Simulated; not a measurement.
# Pulling apart: C2, between Cu (111) faces with pyramids, part 3 of 6

Aim: conductance and force as the electrodes are drawn apart.

DFT PBE, plane waves, PAW; relaxation of a junction, electrodes held but for their tips (the session's first sound run).

So far, conductance of the junction (G₀): step 3 (the open system, displacement 0 Å) 0.329.

### 5. The open system, displacement 0.3 Å

This step: DFT PBE, plane waves, PAW; transmission of a junction between electrodes.

The transmission is computed for this geometry in the same way.

The input, input.yaml:

```yaml
crystal:
  lattice:
    - [7.7003928471, 0.0, 0.0]
    - [3.8501964236, 6.6687358247, 0.0]
    - [0.0, 0.0, 24.0706238876]
  atoms:
    - { symbol: Cu, position: [0.722222222, 0.722222222, 3.0e-10] }
    - { symbol: Cu, position: [0.722222222, 0.055555556, 3.0e-10] }
    - { symbol: Cu, position: [0.722222222, 0.388888889, 3.0e-10] }
    - { symbol: Cu, position: [0.055555556, 0.722222222, 3.0e-10] }
    - { symbol: Cu, position: [0.0555555557, 0.0555555557, 3.0e-10] }
    - { symbol: Cu, position: [0.0555555557, 0.3888888887, 3.0e-10] }
    - { symbol: Cu, position: [0.388888889, 0.722222222, 3.0e-10] }
    - { symbol: Cu, position: [0.3888888887, 0.0555555557, 3.0e-10] }
    - { symbol: Cu, position: [0.388888889, 0.388888889, 3.0e-10] }
    - { symbol: Cu, position: [0.8333333333, 0.8333333333, 0.0870680168] }
    - { symbol: Cu, position: [0.833333333, 0.166666667, 0.0870680168] }
    - { symbol: Cu, position: [0.833333333, 0.5, 0.0870680168] }
    - { symbol: Cu, position: [0.166666667, 0.833333333, 0.0870680168] }
    - { symbol: Cu, position: [0.1666666667, 0.1666666667, 0.0870680168] }
    - { symbol: Cu, position: [0.166666667, 0.5, 0.0870680168] }
    - { symbol: Cu, position: [0.5, 0.833333333, 0.0870680168] }
    - { symbol: Cu, position: [0.5, 0.166666667, 0.0870680168] }
    - { symbol: Cu, position: [0.5, 0.5, 0.0870680168] }
    - { symbol: Cu, position: [0.9444444443, 0.9444444443, 0.1741360328] }
    - { symbol: Cu, position: [0.944444444, 0.277777778, 0.1741360328] }
    - { symbol: Cu, position: [0.9444444443, 0.6111111113, 0.1741360328] }
    - { symbol: Cu, position: [0.277777778, 0.944444444, 0.1741360328] }
    - { symbol: Cu, position: [0.277777778, 0.277777778, 0.1741360328] }
    - { symbol: Cu, position: [0.277777778, 0.611111111, 0.1741360328] }
    - { symbol: Cu, position: [0.6111111113, 0.9444444443, 0.1741360328] }
    - { symbol: Cu, position: [0.611111111, 0.277777778, 0.1741360328] }
    - { symbol: Cu, position: [0.611111111, 0.611111111, 0.1741360328] }
    - { symbol: Cu, position: [0.3942314887, 0.3942314887, 0.2591722767] }
    - { symbol: Cu, position: [0.7115370225, 0.3942314887, 0.2591722767] }
    - { symbol: Cu, position: [0.3942314887, 0.7115370225, 0.2591722767] }
    - { symbol: Cu, position: [0.5, 0.5, 0.351539231] }
    - { symbol: C, position: [0.5, 0.5, 0.4301825557] }
    - { symbol: C, position: [0.5, 0.5, 0.4827494279] }
    - { symbol: Cu, position: [0.5, 0.5, 0.5613927526] }
    - { symbol: Cu, position: [0.6057685113, 0.6057685113, 0.6537597069] }
    - { symbol: Cu, position: [0.2884629775, 0.6057685113, 0.6537597069] }
    - { symbol: Cu, position: [0.6057685113, 0.2884629775, 0.6537597069] }
    - { symbol: Cu, position: [0.388888889, 0.388888889, 0.7387959508] }
    - { symbol: Cu, position: [0.388888889, 0.722222222, 0.7387959508] }
    - { symbol: Cu, position: [0.3888888887, 0.0555555557, 0.7387959508] }
    - { symbol: Cu, position: [0.722222222, 0.388888889, 0.7387959508] }
    - { symbol: Cu, position: [0.722222222, 0.722222222, 0.7387959508] }
    - { symbol: Cu, position: [0.722222222, 0.055555556, 0.7387959508] }
    - { symbol: Cu, position: [0.0555555557, 0.3888888887, 0.7387959508] }
    - { symbol: Cu, position: [0.055555556, 0.722222222, 0.7387959508] }
    - { symbol: Cu, position: [0.0555555557, 0.0555555557, 0.7387959508] }
    - { symbol: Cu, position: [0.5, 0.5, 0.8258639668] }
    - { symbol: Cu, position: [0.5, 0.833333333, 0.8258639668] }
    - { symbol: Cu, position: [0.5, 0.166666667, 0.8258639668] }
    - { symbol: Cu, position: [0.833333333, 0.5, 0.8258639668] }
    - { symbol: Cu, position: [0.8333333333, 0.8333333333, 0.8258639668] }
    - { symbol: Cu, position: [0.833333333, 0.166666667, 0.8258639668] }
    - { symbol: Cu, position: [0.166666667, 0.5, 0.8258639668] }
    - { symbol: Cu, position: [0.166666667, 0.833333333, 0.8258639668] }
    - { symbol: Cu, position: [0.1666666667, 0.1666666667, 0.8258639668] }
    - { symbol: Cu, position: [0.611111111, 0.611111111, 0.9129319833] }
    - { symbol: Cu, position: [0.6111111113, 0.9444444443, 0.9129319833] }
    - { symbol: Cu, position: [0.611111111, 0.277777778, 0.9129319833] }
    - { symbol: Cu, position: [0.9444444443, 0.6111111113, 0.9129319833] }
    - { symbol: Cu, position: [0.9444444443, 0.9444444443, 0.9129319833] }
    - { symbol: Cu, position: [0.944444444, 0.277777778, 0.9129319833] }
    - { symbol: Cu, position: [0.277777778, 0.611111111, 0.9129319833] }
    - { symbol: Cu, position: [0.277777778, 0.944444444, 0.9129319833] }
    - { symbol: Cu, position: [0.277777778, 0.277777778, 0.9129319833] }
kpoints:
  mp_grid: { grid: [4, 4, 1] }
scf:
  occupations: { method: fermi_dirac, width: 0.1 }
hamiltonian:
  xc: pbe
output:
  transmission:
    leads: [[55, 0]]
    e_range: [-0.42, 0.42]
    de: 0.035
    kmesh: [4, 4]
  write_potential: true
  write_density: true
  volumetric_format: npy
```

Launch:

```console
dft run input.yaml --threads 16 --pin off --max-ram 61440MiB --backend cuda --events-out ev --progress --plain --runs-dir out --max-vram 78GiB
```

Numbers of over 12 decimals in the logs are rounded to 6 here.

Output:

```text
[...]
Crystal: 64 atoms, lattice volume = 1236.072 Å³
Basis set: ecut = 420 eV, 24135 PW (Γ)
Bands: 712, of which v1, the nominal top of the filled ones, is band 593 counted from 1 (592 counted from 0)
Symmetry: 12 space group operations
[...]
k-points: 4 of 16
[...]
SCF iter   1: F=—  HF=-411246.432035 eV  |F-HF|=—  |Δ(HF+E_count)|=         —  Δρ=4.13e-3  dr2=6.07e-1  ethr=1.77e-3  ⟨swp⟩=6.0  Hψ=10854  notcnv=0  defer=219
[...]
SCF iter   6: F=—  HF=-411246.377748 eV  |F-HF|=—  |Δ(HF+E_count)|=   1.19e-2  Δρ=3.07e-4  dr2=7.50e-4  ethr=3.79e-7  ⟨swp⟩=3.0  Hψ=4184  notcnv=0  defer=340
[...]
SCF iter  10: F=—  HF=-411246.371829 eV  |F-HF|=—  |Δ(HF+E_count)|=   4.24e-7  Δρ=9.16e-6  dr2=7.88e-7  ethr=6.98e-10  ⟨swp⟩=2.0  Hψ=3826  notcnv=0  defer=340
[...]
SCF iter  12: F=-411246.371829 eV  HF=-411246.371829 eV  |F-HF|=2.13e-8  |Δ(HF+E_count)|=   2.03e-8  Δρ=1.50e-6  dr2=3.35e-8  ethr=8.43e-12  ⟨swp⟩=11.5  Hψ=13221  notcnv=0
SCF 1 converged in 12 iterations: F = -411246.371829 eV  dr2 = 3.35e-8
[...]
transmission: 31 of 124 steps passed
transmission: 44 of 124 steps passed
[...]
transmission: 124 of 124 steps passed
[...]
SCF converged after 12 iterations
[...]
--- Transmission ---
  basis      : 451 plane waves across, 31 finite elements along
  points     : 4, standing for a mesh of 4 x 4
  on the GPU : 4 of these points
[...]
filled         : 15.7 meV over the level at which it is neutral
    channels       : 7.312500e0 a spin
[...]
junction   : crystal 0 to crystal 0, -0.35 to 21.62 Å
    transmission   : 3.659599e-1 a spin
[...]
resistance     : 1.7752e-2 Ω µm² beyond half of each lead's own
```

The job ended after 31 s (1 × NVIDIA GB200 with 16 threads of Arm Neoverse V2, shared host; peak memory 5.1 GiB; 3.5 min of CPU time).

Numbers from this step:

```
energy at zero smearing                                      : -411245.9624 eV
transmission at the energy nearest the Fermi level, one spin : 0.3660
step of the lead's Hamiltonian                               : 31.8 meV
conductance of the junction                                  : 0.3552 G₀
conductance of the bulk lead, a 3×3 cell, mean over the mesh : 7.302 G₀
```

Transmission, one spin against energy, zero at the Fermi level:

energy (eV), transmission, one spin and a bar:
```
   -0.420       1.66 ########################
   -0.385       2.03 ##############################
   -0.350       1.13 ################
   -0.315       0.68 #########
   -0.245       0.37 ####
   -0.210       0.32 ###
   -0.175       0.28 ##
   -0.140       0.25 ##
   -0.105       0.24 ##
   -0.070       0.27 ##
   -0.035       0.32 ###
    0.000       0.37 ####
    0.035       0.40 ####
    0.070       0.40 ####
    0.105       0.39 ####
    0.140       0.35 ###
    0.175       0.31 ###
    0.210       0.27 ##
    0.245       0.24 ##
    0.315       0.18 #
    0.350       0.17 
    0.385       0.15 
    0.420       0.14
```

The conductance is 0.355 G₀. The conductance is 1.1 times that of the last run that gave one. The lead's Hamiltonian steps by 31.8 meV, which the program calls too much for a lead. The largest term of the program's error estimate is 35 %, from the k-mesh.

### 6. Relaxation of the scattering region, displacement 0.6 Å

This step: DFT PBE, plane waves, PAW; relaxation of a junction, electrodes held but for their tips.

The electrodes are moved to a displacement of 0.6 Å, starting from the last relaxed geometry, with the added length put in thirds behind each tip atom and into one gap between the tips; the free atoms then relax.

The cell differs from the one that the last finished run ended in (c 24.071 → 24.371 Å).

The input, input.yaml:

```yaml
crystal:
  lattice:
    - [7.7003928471, 0.0, 0.0]
    - [3.8501964236, 6.6687358247, 0.0]
    - [0.0, 0.0, 24.3706238876]
  atoms:
    - { symbol: Cu, position: [0.722222222, 0.722222222, 0.0] }
    - { symbol: Cu, position: [0.722222222, 0.055555556, 0.0] }
    - { symbol: Cu, position: [0.722222222, 0.388888889, 0.0] }
    - { symbol: Cu, position: [0.055555556, 0.722222222, 0.0] }
    - { symbol: Cu, position: [0.055555556, 0.055555556, 0.0] }
    - { symbol: Cu, position: [0.055555556, 0.388888889, 0.0] }
    - { symbol: Cu, position: [0.388888889, 0.722222222, 0.0] }
    - { symbol: Cu, position: [0.388888889, 0.055555556, 0.0] }
    - { symbol: Cu, position: [0.388888889, 0.388888889, 0.0] }
    - { symbol: Cu, position: [0.833333333, 0.833333333, 0.085996218] }
    - { symbol: Cu, position: [0.833333333, 0.166666667, 0.085996218] }
    - { symbol: Cu, position: [0.833333333, 0.5, 0.085996218] }
    - { symbol: Cu, position: [0.166666667, 0.833333333, 0.085996218] }
    - { symbol: Cu, position: [0.166666667, 0.166666667, 0.085996218] }
    - { symbol: Cu, position: [0.166666667, 0.5, 0.085996218] }
    - { symbol: Cu, position: [0.5, 0.833333333, 0.085996218] }
    - { symbol: Cu, position: [0.5, 0.166666667, 0.085996218] }
    - { symbol: Cu, position: [0.5, 0.5, 0.085996218] }
    - { symbol: Cu, position: [0.944444444, 0.944444444, 0.171992435] }
    - { symbol: Cu, position: [0.944444444, 0.277777778, 0.171992435] }
    - { symbol: Cu, position: [0.944444444, 0.611111111, 0.171992435] }
    - { symbol: Cu, position: [0.277777778, 0.944444444, 0.171992435] }
    - { symbol: Cu, position: [0.277777778, 0.277777778, 0.171992435] }
    - { symbol: Cu, position: [0.277777778, 0.611111111, 0.171992435] }
    - { symbol: Cu, position: [0.611111111, 0.944444444, 0.171992435] }
    - { symbol: Cu, position: [0.611111111, 0.277777778, 0.171992435] }
    - { symbol: Cu, position: [0.611111111, 0.611111111, 0.171992435] }
    - { symbol: Cu, position: [0.394231489, 0.394231489, 0.255981891] }
    - { symbol: Cu, position: [0.711537023, 0.394231489, 0.255981891] }
    - { symbol: Cu, position: [0.394231489, 0.711537023, 0.255981891] }
    - { symbol: Cu, position: [0.5, 0.5, 0.351315118] }
    - { symbol: C, position: [0.5, 0.5, 0.428990351] }
    - { symbol: C, position: [0.5, 0.5, 0.485013431] }
    - { symbol: Cu, position: [0.5, 0.5, 0.562688664] }
    - { symbol: Cu, position: [0.605768511, 0.605768511, 0.658021891] }
    - { symbol: Cu, position: [0.288462977, 0.605768511, 0.658021891] }
    - { symbol: Cu, position: [0.605768511, 0.288462977, 0.658021891] }
    - { symbol: Cu, position: [0.388888889, 0.388888889, 0.742011347] }
    - { symbol: Cu, position: [0.388888889, 0.722222222, 0.742011347] }
    - { symbol: Cu, position: [0.388888889, 0.055555556, 0.742011347] }
    - { symbol: Cu, position: [0.722222222, 0.388888889, 0.742011347] }
    - { symbol: Cu, position: [0.722222222, 0.722222222, 0.742011347] }
    - { symbol: Cu, position: [0.722222222, 0.055555556, 0.742011347] }
    - { symbol: Cu, position: [0.055555556, 0.388888889, 0.742011347] }
    - { symbol: Cu, position: [0.055555556, 0.722222222, 0.742011347] }
    - { symbol: Cu, position: [0.055555556, 0.055555556, 0.742011347] }
    - { symbol: Cu, position: [0.5, 0.5, 0.828007564] }
    - { symbol: Cu, position: [0.5, 0.833333333, 0.828007564] }
    - { symbol: Cu, position: [0.5, 0.166666667, 0.828007564] }
    - { symbol: Cu, position: [0.833333333, 0.5, 0.828007564] }
    - { symbol: Cu, position: [0.833333333, 0.833333333, 0.828007564] }
    - { symbol: Cu, position: [0.833333333, 0.166666667, 0.828007564] }
    - { symbol: Cu, position: [0.166666667, 0.5, 0.828007564] }
    - { symbol: Cu, position: [0.166666667, 0.833333333, 0.828007564] }
    - { symbol: Cu, position: [0.166666667, 0.166666667, 0.828007564] }
    - { symbol: Cu, position: [0.611111111, 0.611111111, 0.914003782] }
    - { symbol: Cu, position: [0.611111111, 0.944444444, 0.914003782] }
    - { symbol: Cu, position: [0.611111111, 0.277777778, 0.914003782] }
    - { symbol: Cu, position: [0.944444444, 0.611111111, 0.914003782] }
    - { symbol: Cu, position: [0.944444444, 0.944444444, 0.914003782] }
    - { symbol: Cu, position: [0.944444444, 0.277777778, 0.914003782] }
    - { symbol: Cu, position: [0.277777778, 0.611111111, 0.914003782] }
    - { symbol: Cu, position: [0.277777778, 0.944444444, 0.914003782] }
    - { symbol: Cu, position: [0.277777778, 0.277777778, 0.914003782] }
kpoints:
  mp_grid: { grid: [2, 2, 1] }
scf:
  occupations: { method: fermi_dirac, width: 0.1 }
hamiltonian:
  xc: pbe
relax:
  constraints:
    - { sites: [0, 1, 2, 3, 4, 5, 6, 7, 8, 9, 10, 11, 12, 13, 14, 15, 16, 17, 18, 19, 20, 21, 22, 23, 24, 25, 26, 37, 38, 39, 40, 41, 42, 43, 44, 45, 46, 47, 48, 49, 50, 51, 52, 53, 54, 55, 56, 57, 58, 59, 60, 61, 62, 63] }
  f_tol: 0.05
  max_steps: 45
```

Output:

```text
[...]
Crystal: 64 atoms, lattice volume = 1251.477 Å³
Basis set: ecut = 420 eV, 24471 PW (Γ), exchange–correlation on 108×108×360 points (8 copies of the dense FFT grid, shifted against one another)
Bands: 712, of which v1, the nominal top of the filled ones, is band 593 counted from 1 (592 counted from 0)
Symmetry: 12 space group operations
[...]
k-points: 2 of 4
[...]
- { symbol: Cu, position: [0.833333, 0.833333, 0.085996] }
    - { symbol: Cu, position: [0.833333333, 0.166667, 0.085996] }
    - { symbol: Cu, position: [0.833333, 0.500000, 0.085996] }
[...]
- { symbol: C, position: [0.5, 0.500000, 0.430986] }
    - { symbol: C, position: [0.5, 0.500000, 0.483018] }
[...]
- { symbol: Cu, position: [0.944444444, 0.277778, 0.914004] }
    - { symbol: Cu, position: [0.277777778, 0.611111, 0.914004] }
    - { symbol: Cu, position: [0.277778, 0.944444, 0.914004] }
    - { symbol: Cu, position: [0.277778, 0.277778, 0.914004] }
[key lines of the parts left out:]
SCF converged after 5 iterations
```

Run time: 5.2 s. Hardware: 1 × NVIDIA GB200 with 16 threads; peak memory 1.6 GiB; 13 s of CPU time.

Relaxation path:

| step | energy less that of the first step (eV) | largest force component (eV/Å) |
| --- | --- | --- |
| 1 | 0.0000 | 5.0374 |
| 2 | -0.2482 | 1.6965 |
| 3 | -0.2697 | 0.3997 |
| 4 | -0.2714 | 0.0397 |
| 5 | -0.2714 | 0.0393 |

The run keeps the 12 symmetry operations that it works with, so distortions that break them were not tested.

The atoms that moved most (Å):

| atom | dx | dy | dz | length |
| --- | --- | --- | --- | --- |
| C33 | 0.000 | 0.000 | -0.049 | 0.049 |
| C32 | 0.000 | 0.000 | 0.049 | 0.049 |
| Cu34 | 0.000 | 0.000 | -0.037 | 0.037 |
| Cu31 | 0.000 | 0.000 | 0.037 | 0.037 |
| Cu37 | 0.000 | 0.004 | -0.015 | 0.015 |
| Cu36 | 0.004 | -0.002 | -0.015 | 0.015 |
| Cu29 | -0.004 | 0.002 | 0.015 | 0.015 |
| Cu30 | 0.000 | -0.004 | 0.015 | 0.015 |

The largest force component on a free atom ends at 0.039 eV/Å, under the limit of 0.05. The apex atoms end 5.08 Å apart, and their nearest bridge atoms lie at 1.90 Å (Cu–C) and 1.90 Å (Cu–C).

(Continued in part 4 of 6.)

[Logs are printed without paths, hosts, clocks, repeated set-up lines and the standing remarks that a program may print on its own settings, such as how far it seeks lower states.]

[Hosts, paths, dates, database ids (printed as entryN), source tags and the programs' standing remarks are cut or masked in the printed files.]
